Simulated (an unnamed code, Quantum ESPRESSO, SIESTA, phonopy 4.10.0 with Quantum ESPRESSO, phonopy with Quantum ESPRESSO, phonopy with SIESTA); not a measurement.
## Be2Al (Fm-3m): what a setting does to phonons from forces: from forces to phonons, Quantum ESPRESSO LDA (own cell)

phonopy 4.10.0 with Quantum ESPRESSO 7.5; DFT LDA, plane waves, GBRV ultrasoft pseudopotentials.

The structure was built from a prototype and need not be the compound's stable phase.

It takes space group Fm-3m (No. 225, cubic). Conventional cell: a = 5.393 Å, b = 5.393 Å, c = 5.393 Å, α = 90.00°, β = 90.00°, γ = 90.00°. Be has 4 Al at 2.34 Å nearest. Al has 8 Be at 2.34 Å nearest. Farther neighbours are not listed.

Numbers from this step:

```yaml
highest_optical_zone_centre_mode_no_lo_to_term: 491.7 cm⁻¹
lowest_optical_zone_centre_mode: 276.9 cm⁻¹
```

No LO-TO term; unit eigenvectors of the mass-weighted matrix. Modes at Γ, with each element's share of the kinetic energy:

```
mode  frequency (cm⁻¹)  symmetry  Be %  Al %
   1               0.0       T1u    40    60
   2               0.0       T1u    40    60
   3               0.0       T1u    40    60
   4             276.9       T2g   100     0
   5             276.9       T2g   100     0
   6             276.9       T2g   100     0
   7             491.7       T1u    60    40
   8             491.7       T1u    60    40
   9             491.7       T1u    60    40
```

Displacements in mode 5 (276.9 cm⁻¹), the largest set to 1:
```
Be1  0.00  0.27 -1.00
Be2  0.00 -0.27  1.00
Al3  0.00  0.00  0.00
```

Displacements in mode 7 (491.7 cm⁻¹), the largest set to 1:
```
Be1  0.00 -0.18 -1.00
Be2  0.00 -0.18 -1.00
Al3  0.00  0.12  0.67
```

The lowest optical mode at Γ lies at 277 cm⁻¹.

Q: Write an input that reproduces this.

The system, level and task follow from the heading and the kind of results. Meshes, cutoffs and thresholds can't be read from the results; these are the ones that the run used.

Contents of phonons.py:

```python
import numpy as np
import phonopy

ph = phonopy.load('phonopy_disp.yaml', produce_fc=False, is_nac=False)
f = np.load('forces.npy')
ph.forces = f - f.mean(axis=1, keepdims=True)
ph.produce_force_constants()
ph.symmetrize_force_constants()
ph.run_qpoints([[0, 0, 0]])
print('THz', np.round(ph.qpoints.frequencies[0], 3))
ph.set_irreps([0, 0, 0], degeneracy_tolerance=0.05)
ph.show_irreps()
```

The run is started by

```bash
$ python phonons.py
```

Cost of the run (Quantum ESPRESSO, forces on displaced supercells, LDA, Be2Al, 3 atoms, k-mesh 14×14×14, supercell 1×1×1): 44 s of wall time on 4 threads of Arm Neoverse V1, shared host.

[Host names and launcher messages were left out of these logs when they were recorded.]

[Logs are printed without paths, hosts, clocks, repeated set-up lines and the standing remarks that a program may print on its own settings, such as how far it seeks lower states.]

[Hosts, paths, dates, database ids (printed as entryN), source tags and the programs' standing remarks are cut or masked in the printed files.]
